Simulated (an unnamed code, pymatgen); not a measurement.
# BaZn6Si, a series: strain component yz (engineering shear)

Space group Amm2 (no. 38), a = 4.3673 Å, b = 5.1934 Å, c = 15.5495 Å.

| site | atom | x | y | z |
| --- | --- | --- | --- | --- |
| 2b | Ba | 1/2 | 0 | 0.2054 |
| 2a | Zn | 0 | 1/2 | 0.3771 |
| 2a | Zn | 0 | 0 | 0.3794 |
| 4d | Zn | 0 | 0.2399 | 0.0513 |
| 4e | Zn | 1/2 | 0.7456 | 0.4254 |
| 2b | Si | 1/2 | 1/2 | 0.0670 |

A made-up structure: cell and coordinates come from a PBE relaxation of a made-up starting structure.

Calculated pattern (pymatgen): kinematic powder X-ray diffraction, neutral independent atoms without anomalous dispersion, Lorentz-polarisation factor of an unpolarised beam without monochromator, no thermal factor.

Radiation: Cu Kα (mean) X-rays, λ = 1.54184 Å; lines of intensity 0.5 or more. The frame has x along a, y in the ab plane and z along c*. The series: strain component yz (engineering shear), fractional coordinates held.

Lines within 0.002° are merged and each list is scaled to its strongest, cut at its first lines and, in the strained lists, at 1. Unstrained pattern:

```csv
2θ (°),d (Å),I,hkl
11.381,7.7748,61.5,002
18.008,4.9259,30.6,011
22.877,3.8874,11.9,004
23.362,3.8077,21.3,102
24.261,3.6687,25.9,013
27.290,3.2679,20.5,111
30.793,2.9037,84.4,104
31.857,2.8091,31.9,113
33.589,2.6681,10.2,015
34.611,2.5916,42.1,006
36.481,2.4630,31.7,022
39.582,2.2768,12.0,115
40.474,2.2287,10.6,106
41.347,2.1837,47.3,200
41.835,2.1593,4.7,024
42.120,2.1453,100.0,122
43.024,2.1023,4.7,202
44.353,2.0424,2.6,017
```

Strain +0.003: cell a = 4.3673 Å, b = 5.1934 Å, c = 15.5495 Å, α = 89.83°, β = 90.00°, γ = 90.00°; space group Pm.

| 2θ (°) | I | hkl |
| --- | --- | --- |
| 11.381 | 72.9 | 002 |
| 17.992 | 18.1 | 011 |
| 18.024 | 18.1 | 0 1 -1 |
| 22.877 | 14.2 | 004 |
| 23.362 | 25.3 | 102 |
| 24.224 | 15.4 | 013 |
| 24.298 | 15.3 | 0 1 -3 |
| 27.279 | 12.2 | 111 |
| 27.301 | 12.1 | 1 1 -1 |
| 30.793 | 100.0 | 104 |
| 31.828 | 19.0 | 113 |
| 31.886 | 18.9 | 1 1 -3 |
| 33.543 | 6.1 | 015 |
| 33.635 | 6.0 | 0 1 -5 |
| 34.612 | 49.9 | 006 |
| 36.447 | 18.9 | 022 |
| 36.515 | 18.8 | 0 2 -2 |
| 39.543 | 7.1 | 115 |
| 39.622 | 7.1 | 1 1 -5 |
| 40.474 | 12.6 | 106 |
| 41.347 | 56.1 | 200 |
| 41.775 | 2.8 | 024 |
| 41.896 | 2.8 | 0 2 -4 |
| 42.090 | 59.4 | 122 |
| 42.151 | 59.1 | 1 2 -2 |
| 43.024 | 5.5 | 202 |

Strain +0.015: cell a = 4.3673 Å, b = 5.1936 Å, c = 15.5499 Å, α = 89.14°, β = 90.00°, γ = 90.00°; space group Pm.

| 2θ (°) | I | hkl |
| --- | --- | --- |
| 11.382 | 72.9 | 002 |
| 17.927 | 18.3 | 011 |
| 18.091 | 17.9 | 0 1 -1 |
| 22.879 | 14.2 | 004 |
| 23.363 | 25.3 | 102 |
| 24.077 | 15.6 | 013 |
| 24.447 | 15.1 | 0 1 -3 |
| 27.236 | 12.2 | 111 |
| 27.346 | 12.1 | 1 1 -1 |
| 30.794 | 100.0 | 104 |
| 31.715 | 19.2 | 113 |
| 32.002 | 18.7 | 1 1 -3 |
| 33.362 | 6.2 | 015 |
| 33.820 | 5.9 | 0 1 -5 |
| 34.615 | 49.9 | 006 |
| 36.314 | 19.1 | 022 |
| 36.654 | 18.6 | 0 2 -2 |
| 39.386 | 7.2 | 115 |
| 39.783 | 7.0 | 1 1 -5 |
| 40.476 | 12.6 | 106 |
| 41.347 | 56.1 | 200 |
| 41.535 | 2.8 | 024 |
| 41.972 | 59.9 | 122 |
| 42.142 | 2.7 | 0 2 -4 |
| 42.274 | 58.6 | 1 2 -2 |
| 43.025 | 5.5 | 202 |

At strain +0.015, 122 at 42.120° splits into 41.972° (122) and 42.274° (1 2 -2); 104 at 30.793° hardly moves; 002 at 11.381° hardly moves; 200 at 41.347° hardly moves. The symmetry falls from Amm2 to Pm. A line shifts by Δ(2θ) = −2 tan θ Δd/d, more at high angle for equal Δd/d.

Q: Which strain, of the same component and sign, gives the pattern below?

2θ in degrees (relative intensity): 11.382 (73), 17.965 (18), 18.052 (18), 22.877 (14), 23.362 (25), 24.163 (16), 24.360 (15), 27.261 (12), 27.320 (12), 30.793 (100), 31.781 (19), 31.934 (19), 33.468 (6.1), 33.711 (6.0), 34.612 (50), 36.391 (19), 36.572 (19), 39.477 (7.2)

The line 0 1 -5 stands at 33.635° for +0.003 and 33.820° for +0.015. Here it is at 33.711°, which interpolates to +0.0079. Strain +0.008; cell a = 4.3673 Å, b = 5.1935 Å, c = 15.5496 Å, α = 89.54°, β = 90.00°, γ = 90.00°.

Measured cost of this study's runs, whether or not they are used above (BaZn6Si), all on 4 threads of Intel Xeon 6975P-C (Granite Rapids), shared host:

| program | run | level | atoms | k-mesh | cutoff | runs | wall time |
| --- | --- | --- | --- | --- | --- | --- | --- |
| pymatgen | X-ray powder pattern | – | – | – | – | 4 | 0.89 to 0.91 s each |
| unnamed code | cell relaxation | PBE | 8 | 6×5×5 | 420 eV | 1 | 90 s |

[Logs are printed without paths, hosts, clocks, repeated set-up lines and the standing remarks that a program may print on its own settings, such as how far it seeks lower states.]

[A formula made up here can match a known compound.]
